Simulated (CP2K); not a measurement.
# Inner-shell spectrum of 2-pyridone, part 3 of 3

Where do the core excitations of 2-pyridone lie (C K edge), and which settings decide that?

CP2K 2026.2; core excitations of 2-pyridone by linear-response TDDFT with core-valence separation.

So far. Step 2 (Relaxing the start structure): The optimisation converged. Bond lengths (Å): O1–C2 1.240, C2–C3 1.449, C2–N7 1.423, C3–C4 1.372, C4–C5 1.424, C5–C6 1.369, C6–N7 1.365, C–H 1.086 to 1.091, N–H 1.019. Step 4 (GW2X correction, C K edge): Against PBEh(45%) in aug-cc-pVDZ, the leading lines move by +6.20 eV (C2, to 289.61), +5.71 eV (C3, to 286.58), +5.90 eV (C4, to 286.92), +5.77 eV (C5, to 287.50) and +5.80 eV (C6, to 287.77).

**5. Another basis, C K edge (continued)**

Level of this step: core excitations by linear-response TDDFT with core-valence separation, all-electron GAPW, PBEh(45%) (CP2K).

Against PBEh(45%) in aug-cc-pVDZ, the leading lines move by -0.18 eV (C2, to 283.23), -0.27 eV (C3, to 280.60), -0.26 eV (C4, to 280.76), -0.25 eV (C5, to 281.48) and -0.26 eV (C6, to 281.71). The next line of C2 over the strength cut lies 2.05 eV higher, against 2.10.

```
                     atom  energy (eV)  states  strength, one atom
C2 (bonded to C, N and O)       283.23       1              0.0642
                                285.28       1              0.0084
                                287.91       1              0.0015
                                289.00       1              0.0202
 C3 (bonded to 2 C and H)       280.60       1              0.0410
                                283.61       1              0.0054
                                284.86       1              0.0177
                                286.04       1              0.0075
 C4 (bonded to 2 C and H)       280.76       1              0.0547
                                284.27       1              0.0045
                                285.04       1              0.0207
                                286.68       1              0.0052
 C5 (bonded to 2 C and H)       281.48       1              0.0313
                                282.68       1              0.0195
                                284.40       1              0.0177
                                286.08       1              0.0035
C6 (bonded to C, N and H)       281.71       1              0.0588
                                285.46       1              0.0025
                                285.54       1              0.0234
                                287.66       1              0.0075
```

**6. Full TDDFT, C K edge**

Changed: the Tamm–Dancoff approximation dropped. The orbitals of the earlier run with this functional and basis are copied in, so most of the SCF is skipped.

Input file run.inp:

```
&GLOBAL
  PROJECT mol
  RUN_TYPE ENERGY
  PRINT_LEVEL LOW
  PREFERRED_DIAG_LIBRARY SCALAPACK
&END GLOBAL
&FORCE_EVAL
  &DFT
    BASIS_SET_FILE_NAME EMSL_BASIS_SETS
    POTENTIAL_FILE_NAME POTENTIAL
    AUTO_BASIS RI_XAS MEDIUM
    CHARGE 0
    &MGRID
      CUTOFF 300
      REL_CUTOFF 50
      NGRIDS 5
    &END MGRID
    &QS
      METHOD GAPW
    &END QS
    &POISSON
      PERIODIC NONE
      PSOLVER WAVELET
    &END POISSON
    &SCF
      SCF_GUESS RESTART
      EPS_SCF 1.0E-07
      MAX_SCF 60
    &END SCF
    &XC
      &XC_FUNCTIONAL
        &HYB_GGA_XC_PBEH
          _BETA 0.45
        &END HYB_GGA_XC_PBEH
      &END XC_FUNCTIONAL
      &HF
        FRACTION 0.45
        &MEMORY
          MAX_MEMORY 6000
        &END MEMORY
      &END HF
    &END XC
    &XAS_TDP
      &DONOR_STATES
        DEFINE_EXCITED BY_INDEX
        ATOM_LIST 2 3 4 5 6
        STATE_TYPES 1s 1s 1s 1s 1s
        N_SEARCH 7
        LOCALIZE
      &END DONOR_STATES
      TAMM_DANCOFF F
      N_EXCITED 30
      GRID C 150 200
      &KERNEL
        RI_REGION 3
        &XC_FUNCTIONAL
          &HYB_GGA_XC_PBEH
            _BETA 0.45
          &END HYB_GGA_XC_PBEH
        &END XC_FUNCTIONAL
        &EXACT_EXCHANGE
          FRACTION 0.45
        &END EXACT_EXCHANGE
      &END KERNEL
    &END XAS_TDP
    &LOCALIZE
    &END LOCALIZE
  &END DFT
  &SUBSYS
    &CELL
      ABC 14 14 14
      PERIODIC NONE
    &END CELL
    &TOPOLOGY
      &CENTER_COORDINATES
      &END CENTER_COORDINATES
    &END TOPOLOGY
    &COORD
      O     2.660069    0.353384    0.095500
      C     1.425871    0.245821    0.049532
      C     0.450431    1.317653    0.032192
      C    -0.897985    1.068396   -0.015572
      C    -1.409555   -0.260234   -0.051092
      C    -0.514035   -1.296051   -0.035962
      N     0.826544   -1.044221    0.009034
      H     0.848313    2.329646    0.062003
      H    -1.597403    1.905434   -0.026319
      H    -2.476538   -0.460662   -0.087752
      H    -0.808044   -2.344199   -0.057229
      H     1.492332   -1.814967    0.025665
    &END COORD
    &KIND O
      BASIS_SET aug-cc-pVDZ
      POTENTIAL ALL
    &END KIND
    &KIND C
      BASIS_SET aug-cc-pVDZ
      POTENTIAL ALL
    &END KIND
    &KIND N
      BASIS_SET aug-cc-pVDZ
      POTENTIAL ALL
    &END KIND
    &KIND H
      BASIS_SET aug-cc-pVDZ
      POTENTIAL ALL
    &END KIND
  &END SUBSYS
&END FORCE_EVAL
```

The run is started by

```bash
> OMP_NUM_THREADS=4 cp2k.psmp -i run.inp -o run.out
```

Numbers of over 12 decimals in the logs are rounded to 6 here.

Log:

```text
 [... SCF ...]
 Total energy:                                              -323.212834
 [...]
  # Start of calculations for donor state of type 1s for atom   4 of kind C
    The following localized MO(s) have been associated with the donor state(s)
    based on the overlap with the components of a minimal STO basis:
                                             Spin   MO index     overlap(sum)
                                                1          5          0.98007
[...]
Mulliken population analysis retricted to the associated MO(s) yields:
                                                  Spin  MO index     charge
                                                     1         7      0.979
    Calculations done:
    First singlet XAS excitation energy (eV):                280.872405
  !===========================================================================!
  !     End of TDDFPT driven X-rays absorption spectroscopy calculations      !
  !===========================================================================!
 ENERGY| Total FORCE_EVAL ( QS ) energy [hartree]           -323.212834
```

It took 30 s on 4 threads of Arm Neoverse V2, shared host; peak memory 2.6 GiB; 86 s of CPU time.

Against PBEh(45%) in aug-cc-pVDZ, the leading lines stay where they were.

**7. The C K edge level by level**

```csv
level,exact exchange (%),C2 (eV),C3 (eV),C4 (eV),C5 (eV),C6 (eV)
PBEh(45%),45,283.41,280.87,281.02,281.73,281.97
PBEh(45%) + GW2X,45,289.61,286.58,286.92,287.50,287.77
```

Leading lines.

**8. Results**

```json
{"C 1s ionisation energy, PBEh(45%) + GW2X": "C2 295.17, C3 292.04, C4 292.87, C5 292.17 and C6 293.80 eV", "C K edge, leading lines, PBEh(45%) + GW2X": "C2 289.61 eV, C3 286.58 eV, C4 286.92 eV, C5 287.50 eV and C6 287.77 eV"}
```

**Reading.** At PBEh(45%) + GW2X the leading lines run from C3 (bonded to 2 C and H) to C2 (bonded to C, N and O) over 3.03 eV. Not shown: BHandHLYP + GW2X at the C K edge and BHandHLYP at the C K edge, which gave a spurious low root or one that runs against the share of exact exchange. Lines are vertical, at one geometry, with no vibrational structure. GW2X ionisation energies and lines can be off by 1 to 2 eV either way, and a good line position may hide errors that cancel. These values hold no scalar relativity, about 0.1 eV for C 1s. Rydberg lines, and the discretised continuum above threshold, depend on the basis and the box.

[Banner, clock and machine lines of the logs are left out without a mark of their own.]

[Logs are printed without paths, hosts, clocks, repeated set-up lines and the standing remarks that a program may print on its own settings, such as how far it seeks lower states.]

[Hosts, paths, dates, database ids (printed as entryN), source tags and the programs' standing remarks are cut or masked in the printed files.]
